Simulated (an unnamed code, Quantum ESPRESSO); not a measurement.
## Mode couplings of ZnAg in the L10 ordering in a second program

Aim: mode couplings and λ of ZnAg in the L10 ordering by double-delta sums in Quantum ESPRESSO. The first relaxation steps of the session are not shown, so no cell shown is the starting entry, unless a step says so.

Calculated with the unnamed code and Quantum ESPRESSO 7.5; DFT PBE, scalar-relativistic, plane waves, PAW, in the first sound run; inputs show where later runs differ.

Most raw output is cut from this account.

The structure was built from a prototype and need not be the compound's stable phase.

## 1. The cell after earlier relaxation steps

Symmetry: P4/mmm, No. 123, tetragonal system. The conventional cell has a = 3.048 Å, b = 3.048 Å, c = 3.483 Å, α = 90.00°, β = 90.00°, γ = 90.00°. Nearest to Ag lie 8 Zn at 2.77 Å and 4 Ag at 3.05 Å. Nearest to Zn lie 8 Ag at 2.77 Å and 4 Zn at 3.05 Å. Farther neighbours are not listed.

## 2. Tight relaxation

Residual forces and stress shift phonon frequencies, so the cell is relaxed again, with tight thresholds and the mesh and smearing of this input. Earlier relaxation steps are not shown.

input.yaml reads:

```yaml
crystal:
  lattice:
    - [3.0481978602, 0.0, 0.0]
    - [0.0, 3.0481978602, 0.0]
    - [0.0, 0.0, 3.4826631299]
  atoms:
    - { symbol: Ag, position: [0.0, 0.0, 0.0] }
    - { symbol: Zn, position: [0.5, 0.5, 0.5] }
kpoints:
  mp_grid: { grid: [10, 10, 8] }
hamiltonian:
  xc: pbe
scf:
  occupations: { method: methfessel_paxton, width: 0.2 }
output:
  forces: true
  stress: true
  eigenvalues: true
relax:
  adjacent_minimum: "off"
  f_tol: 0.001
  max_steps: 60
  cell: { stress_tol: 0.01 }
```

Launch:

```console
dft run input.yaml --threads 4 --pin off --max-ram 8192MiB --backend cpu --events-out ev --progress --plain --runs-dir out
```

Wall time 4.2 s (4 threads of Arm Neoverse V1, shared host); peak memory 0.38 GiB.

Little changed from the start: no atom moved by 0.005 Å and no cell edge by 0.1 %.

This step gave:

| Property | Result |
| --- | --- |
| pressure | -0.004860 GPa |
| volume per atom | 16.18 Å³ |
| metallic on mesh | yes |
| gap on the k-mesh | 0 eV |

The largest force is now zero by symmetry and the largest stress component 0.0050 GPa.

## 3. Second program, ground state

ph.x needs a tightly converged ground state on the same k mesh; the cell is that of the step before.

This step: DFT PBE, scalar-relativistic, plane waves, GBRV ultrasoft pseudopotentials (Quantum ESPRESSO 7.5).

pw.in reads:

```
 &control
    calculation='scf',
    prefix='x',
    outdir='./tmp',
    pseudo_dir='./pseudo',
    tprnfor=.true.,
    tstress=.true.,
 /
 &system
    ibrav=6,
    celldm(1)=5.75763397,
    celldm(3)=1.14416178,
    nat=2,
    ntyp=2,
    ecutwfc=52.0,
    ecutrho=416.0,
    occupations='smearing',
    smearing='mp',
    degauss=0.01469973,
    nbnd=30,
 /
 &electrons
    conv_thr=1.0d-11,
    mixing_beta=0.5,
 /
ATOMIC_SPECIES
 Ag    107.8682  Ag.upf
 Zn     65.3800  Zn.upf
ATOMIC_POSITIONS crystal
 Ag     0.000000000   0.000000000   0.000000000
 Zn     0.500000000   0.500000000   0.500000000
K_POINTS automatic
 8 8 6 0 0 0
```

Launch:

```console
OMP_NUM_THREADS=1 mpirun -n 4 pw.x -nk 4 -in pw.in > pw.x.log
```

Numbers from this step:

| Item | Value |
| --- | --- |
| pressure | -0.32 GPa |

With these potentials, mesh and smearing the cell is at -0.32 GPa.

## 4. Second program, linear response: Methfessel–Paxton smearing of 0.2 eV

ph.x gives each mode's frequency and linewidth; λ of a mode follows from Gaussian double-delta sums over the k mesh, here at four widths.

ph.in reads:

```
phonons and couplings
 &inputph
    prefix='x',
    outdir='./tmp',
    tr2_ph=1.0d-15,
    fildyn='x.dyn',
    fildvscf='dvscf',
    ldisp=.true.,
    nq1=2,
    nq2=2,
    nq3=2,
    electron_phonon='simple',
    el_ph_ngauss=0,
    el_ph_sigma=0.00734986,
    el_ph_nsigma=4,
    alpha_mix(1)=0.5,
    amass(1)=107.8682,
    amass(2)=65.38,
 /
```

Launch:

```console
OMP_NUM_THREADS=1 mpirun -n 4 ph.x -nk 4 -in ph.in > ph.x.log
```

This step gave:

```yaml
highest_frequency_solved_or_plainly_interpolated: 176.8 cm⁻¹
```

As ph.x prints them, no sum rule imposed; at the zone centre the sum is no linewidth. Double-delta sums:

| q1 | q2 | q3 | star | mode | omega (meV) | lambda_q, sigma 0.1 eV | lambda_q, sigma 0.2 eV | lambda_q, sigma 0.3 eV | lambda_q, sigma 0.4 eV | half width at sigma 0.2 (meV) |
| --- | --- | --- | --- | --- | --- | --- | --- | --- | --- | --- |
| 0 | 0 | 0 | 1 | 1 | -1.207 | 0 | 0 | 0 | 0 | 0 |
| 0 | 0 | 0 | 1 | 2 | -1.164 | 0 | 0 | 0 | 0 | 0 |
| 0 | 0 | 0 | 1 | 3 | -1.164 | 0 | 0 | 0 | 0 | 0 |
| 0 | 0 | 0 | 1 | 4 | 16.8 | 0 | 0 | 7.00e-4 | 0.0034 | 0 |
| 0 | 0 | 0 | 1 | 5 | 16.8 | 0 | 0 | 7.00e-4 | 0.0034 | 0 |
| 0 | 0 | 0 | 1 | 6 | 19.67 | 0 | 0 | 1.00e-4 | 0.0013 | 0 |
| 0 | 0 | 0.5 | 1 | 1 | 10.09 | 0 | 0.0117 | 0.0284 | 0.0317 | 8.69e-4 |
| 0 | 0 | 0.5 | 1 | 2 | 10.09 | 0 | 0.0117 | 0.0284 | 0.0317 | 8.69e-4 |
| 0 | 0 | 0.5 | 1 | 3 | 13.14 | 0 | 0.0331 | 0.0784 | 0.0756 | 0.004136 |
| 0 | 0 | 0.5 | 1 | 4 | 13.22 | 4.00e-4 | 0.06 | 0.0901 | 0.0768 | 0.00761 |
| 0 | 0 | 0.5 | 1 | 5 | 13.22 | 4.00e-4 | 0.06 | 0.0901 | 0.0768 | 0.00761 |
| 0 | 0 | 0.5 | 1 | 6 | 16.81 | 0 | 0.073 | 0.1728 | 0.1662 | 0.01497 |
| 0 | 0.5 | 0 | 2 | 1 | 10 | 0 | 0 | 6.00e-4 | 0.0048 | 0 |
| 0 | 0.5 | 0 | 2 | 2 | 10.59 | 0 | 0 | 3.00e-4 | 0.0031 | 0 |
| 0 | 0.5 | 0 | 2 | 3 | 13.53 | 0 | 1.00e-4 | 0.0045 | 0.0128 | 0 |
| 0 | 0.5 | 0 | 2 | 4 | 15.1 | 0 | 2.00e-4 | 0.0069 | 0.0173 | 4.14e-5 |
| 0 | 0.5 | 0 | 2 | 5 | 16.06 | 0.0477 | 0.05 | 0.0362 | 0.032 | 0.009388 |
| 0 | 0.5 | 0 | 2 | 6 | 17.35 | 0.3379 | 0.3496 | 0.2452 | 0.2133 | 0.07647 |
| 0 | 0.5 | 0.5 | 2 | 1 | -5.057 | 0 | 0 | -0.0019 | -0.0097 | 0 |
| 0 | 0.5 | 0.5 | 2 | 2 | 6.719 | 0 | 0 | 0.0011 | 0.0062 | 0 |
| 0 | 0.5 | 0.5 | 2 | 3 | 11.02 | 0 | 0 | 2.00e-4 | 0.0012 | 0 |
| 0 | 0.5 | 0.5 | 2 | 4 | 14.18 | 0 | 0 | 1.00e-4 | 4.00e-4 | 0 |
| 0 | 0.5 | 0.5 | 2 | 5 | 21.14 | 0 | 0 | 0.001 | 0.005 | 0 |
| 0 | 0.5 | 0.5 | 2 | 6 | 21.92 | 0 | 0 | 0.001 | 0.0048 | 0 |
| 0.5 | 0.5 | 0 | 1 | 1 | 7.41 | 0.0322 | 0.0127 | 0.0155 | 0.0212 | 4.96e-4 |
| 0.5 | 0.5 | 0 | 1 | 2 | 7.41 | 0.0322 | 0.0127 | 0.0155 | 0.0212 | 4.96e-4 |
| 0.5 | 0.5 | 0 | 1 | 3 | 11.46 | 0 | 0 | 0 | 0 | 0 |
| 0.5 | 0.5 | 0 | 1 | 4 | 15.9 | 0 | 0 | 0 | 0 | 0 |
| 0.5 | 0.5 | 0 | 1 | 5 | 21.14 | 8.00e-4 | 0.002 | 0.0224 | 0.0379 | 6.62e-4 |
| 0.5 | 0.5 | 0 | 1 | 6 | 21.14 | 8.00e-4 | 0.002 | 0.0224 | 0.0379 | 6.62e-4 |
| 0.5 | 0.5 | 0.5 | 1 | 1 | 9.776 | 1.00e-4 | 0.1543 | 0.3675 | 0.3545 | 0.01071 |
| 0.5 | 0.5 | 0.5 | 1 | 2 | 14.33 | 0 | 0.0329 | 0.0797 | 0.0825 | 0.004921 |
| 0.5 | 0.5 | 0.5 | 1 | 3 | 14.33 | 0 | 0.0329 | 0.0797 | 0.0825 | 0.004921 |
| 0.5 | 0.5 | 0.5 | 1 | 4 | 15.21 | 0 | 0.0652 | 0.1581 | 0.1633 | 0.01096 |
| 0.5 | 0.5 | 0.5 | 1 | 5 | 15.21 | 0 | 0.0652 | 0.1581 | 0.1633 | 0.01096 |
| 0.5 | 0.5 | 0.5 | 1 | 6 | 15.74 | 0 | 0.0889 | 0.2118 | 0.2043 | 0.01601 |

## 5. Ground state with pw.x

Edit pw.in of step 3 so:

```diff
@@ -14,4 +14,4 @@
     ntyp=2,
-    ecutwfc=52.0,
-    ecutrho=416.0,
+    ecutwfc=30.0,
+    ecutrho=240.0,
     occupations='smearing',
```

Launch:

```console
OMP_NUM_THREADS=1 mpirun -n 4 pw.x -nk 4 -in pw.in > pw.x.log
```

This step gave:

- pressure: -38.45 GPa

With these potentials, mesh and smearing the cell is at -38 GPa; at this low cutoff most of that is Pulay stress.

## 6. Phonons and couplings with ph.x: Methfessel–Paxton smearing of 0.2 eV

ph.in is that of step 4.

Launch:

```console
OMP_NUM_THREADS=1 mpirun -n 4 ph.x -nk 4 -in ph.in > ph.x.log
```

This step gave:

```
highest frequency, solved or plainly interpolated : 175.9 cm⁻¹
```

As ph.x prints them, no sum rule imposed; at the zone centre the sum is no linewidth. Double-delta sums:

| q1 | q2 | q3 | star | mode | omega (meV) | lambda_q, sigma 0.1 eV | lambda_q, sigma 0.2 eV | lambda_q, sigma 0.3 eV | lambda_q, sigma 0.4 eV | half width at sigma 0.2 (meV) |
| --- | --- | --- | --- | --- | --- | --- | --- | --- | --- | --- |
| 0 | 0 | 0 | 1 | 1 | -0.3753 | 0 | 0 | 0 | 0 | 0 |
| 0 | 0 | 0 | 1 | 2 | -0.3753 | 0 | 0 | 0 | 0 | 0 |
| 0 | 0 | 0 | 1 | 3 | 0.8731 | 0 | 0 | 0 | 0 | 0 |
| 0 | 0 | 0 | 1 | 4 | 16.66 | 0 | 0 | 8.00e-4 | 0.0036 | 0 |
| 0 | 0 | 0 | 1 | 5 | 16.66 | 0 | 0 | 8.00e-4 | 0.0036 | 0 |
| 0 | 0 | 0 | 1 | 6 | 19.57 | 0 | 0 | 1.00e-4 | 0.0015 | 0 |
| 0 | 0 | 0.5 | 1 | 1 | 10.04 | 0 | 0.0119 | 0.0287 | 0.032 | 8.69e-4 |
| 0 | 0 | 0.5 | 1 | 2 | 10.04 | 0 | 0.0119 | 0.0287 | 0.032 | 8.69e-4 |
| 0 | 0 | 0.5 | 1 | 3 | 12.96 | 0 | 0.0342 | 0.0807 | 0.0778 | 0.004177 |
| 0 | 0 | 0.5 | 1 | 4 | 13.06 | 3.00e-4 | 0.0563 | 0.0883 | 0.0761 | 0.006948 |
| 0 | 0 | 0.5 | 1 | 5 | 13.06 | 3.00e-4 | 0.0563 | 0.0883 | 0.0761 | 0.006948 |
| 0 | 0 | 0.5 | 1 | 6 | 16.59 | 0 | 0.0751 | 0.1772 | 0.1704 | 0.01497 |
| 0 | 0.5 | 0 | 2 | 1 | 9.97 | 0 | 0 | 6.00e-4 | 0.005 | 0 |
| 0 | 0.5 | 0 | 2 | 2 | 10.5 | 0 | 0 | 4.00e-4 | 0.0034 | 0 |
| 0 | 0.5 | 0 | 2 | 3 | 13.47 | 0 | 1.00e-4 | 0.0043 | 0.0124 | 0 |
| 0 | 0.5 | 0 | 2 | 4 | 14.94 | 0 | 2.00e-4 | 0.0067 | 0.0172 | 4.14e-5 |
| 0 | 0.5 | 0 | 2 | 5 | 16.07 | 0.0485 | 0.0505 | 0.0367 | 0.0323 | 0.009471 |
| 0 | 0.5 | 0 | 2 | 6 | 17.4 | 0.342 | 0.3502 | 0.2463 | 0.2135 | 0.07688 |
| 0 | 0.5 | 0.5 | 2 | 1 | -4.739 | 0 | 0 | -0.002 | -0.0099 | 0 |
| 0 | 0.5 | 0.5 | 2 | 2 | 6.838 | 0 | 0 | 0.001 | 0.0059 | 0 |
| 0 | 0.5 | 0.5 | 2 | 3 | 11 | 0 | 0 | 2.00e-4 | 0.0012 | 0 |
| 0 | 0.5 | 0.5 | 2 | 4 | 14.06 | 0 | 0 | 1.00e-4 | 3.00e-4 | 0 |
| 0 | 0.5 | 0.5 | 2 | 5 | 21.11 | 0 | 0 | 0.001 | 0.0051 | 0 |
| 0 | 0.5 | 0.5 | 2 | 6 | 21.81 | 0 | 0 | 0.001 | 0.0048 | 0 |
| 0.5 | 0.5 | 0 | 1 | 1 | 7.763 | 0.0287 | 0.0113 | 0.0135 | 0.0182 | 4.96e-4 |
| 0.5 | 0.5 | 0 | 1 | 2 | 7.763 | 0.0287 | 0.0113 | 0.0135 | 0.0182 | 4.96e-4 |
| 0.5 | 0.5 | 0 | 1 | 3 | 11.35 | 0 | 0 | 0 | 0 | 0 |
| 0.5 | 0.5 | 0 | 1 | 4 | 15.68 | 0 | 0 | 0 | 0 | 0 |
| 0.5 | 0.5 | 0 | 1 | 5 | 21.09 | 7.00e-4 | 0.002 | 0.0226 | 0.0381 | 6.62e-4 |
| 0.5 | 0.5 | 0 | 1 | 6 | 21.09 | 7.00e-4 | 0.002 | 0.0226 | 0.0381 | 6.62e-4 |
| 0.5 | 0.5 | 0.5 | 1 | 1 | 9.617 | 1.00e-4 | 0.1606 | 0.3811 | 0.3675 | 0.01079 |
| 0.5 | 0.5 | 0.5 | 1 | 2 | 14.35 | 0 | 0.0329 | 0.0796 | 0.0823 | 0.004921 |
| 0.5 | 0.5 | 0.5 | 1 | 3 | 14.35 | 0 | 0.0329 | 0.0796 | 0.0823 | 0.004921 |
| 0.5 | 0.5 | 0.5 | 1 | 4 | 15.28 | 0 | 0.0643 | 0.1553 | 0.1604 | 0.01088 |
| 0.5 | 0.5 | 0.5 | 1 | 5 | 15.28 | 0 | 0.0643 | 0.1553 | 0.1604 | 0.01088 |
| 0.5 | 0.5 | 0.5 | 1 | 6 | 15.63 | 0 | 0.0897 | 0.2127 | 0.2051 | 0.01588 |

For the highest frequency, solved or plainly interpolated, step 4 gave 177 cm⁻¹; this run, with cutoff 408.171 eV, gives 176 cm⁻¹.

## 7. Resistivity: Methfessel–Paxton smearing of 0.2 eV

A first run on coarse meshes.

This step: DFT PBE, scalar-relativistic, plane waves, PAW (unnamed code).

input.yaml reads:

```yaml
crystal:
  lattice:
    - [3.0468086835, 0.0, 0.0]
    - [0.0, 3.0468086835, 0.0]
    - [0.0, 0.0, 3.4860420532]
  atoms:
    - { symbol: Ag, position: [0.0, 0.0, 0.0] }
    - { symbol: Zn, position: [0.5, 0.5, 0.5] }
kpoints:
  mp_grid: { grid: [6, 6, 4] }
hamiltonian:
  xc: pbe
scf:
  occupations: { method: methfessel_paxton, width: 0.2 }
output:
  eigenvalues: true
phonons:
  method: dfpt
  qmesh: [2, 2, 2]
  temperatures: { t_max: 1000, t_step: 50 }
  qpath:
    path:
      - [[0.0, 0.0, 0.0], [0.0, 0.5, 0.0], [0.5, 0.5, 0.0], [0.0, 0.0, 0.0], [0.0, 0.0, 0.5], [0.0, 0.5, 0.5], [0.5, 0.5, 0.5], [0.0, 0.0, 0.5]]
      - [[0.0, 0.5, 0.0], [0.0, 0.5, 0.5]]
      - [[0.5, 0.5, 0.0], [0.5, 0.5, 0.5]]
    npoints: 10
  electrical_resistivity:
    mesh: [8, 8, 8]
    temperatures: [20.0, 50.0, 77.0, 100.0, 150.0, 200.0, 300.0, 400.0, 600.0, 800.0]
  electron_occupations: "off"
```

Launch:

```console
dft run input.yaml --threads 4 --pin off --max-ram 8192MiB --backend cpu --events-out ev --progress --plain --runs-dir out
```

Elapsed: 28 s, on 4 threads; peak memory 0.48 GiB.

The run ended with an error.

The program's message: “electrical resistivity: the mode of lowest frequency at the wavevector [0.0000, -0.5000, -0.5000] is imaginary, -39.57 cm⁻¹ (written negative): the force constants describe an unstable lattice; relax …”

The run stops because a mode is imaginary on the scattering mesh, where no scattering rate is defined; denser k meshes, other smearings and, between solved wavevectors, finer q meshes show whether the instability is real.

## 8. Outcome

| Item | Value |
| --- | --- |
| phonon run of the rows without a label of their own | PBE, q 2×2×2, k 8×8×6 |

What this shows: In the run with Methfessel–Paxton smearing of 0.2 eV: a mode at q = (0, 0.5, 0.5) is imaginary, 38.2i cm⁻¹, so the lattice is unstable on these meshes and at this level, and no λ is read from its Gaussian sums. Under gradient-corrected functionals ph.x can misplace modes where the density is low; no frozen-phonon run checks these frequencies. The structure was built by hand as an ordered model, and its stability against other phases was not tested.

[Logs are printed without paths, hosts, clocks, repeated set-up lines and the standing remarks that a program may print on its own settings, such as how far it seeks lower states.]

[Hosts, paths, dates, database ids (printed as entryN), source tags and the programs' standing remarks are cut or masked in the printed files.]
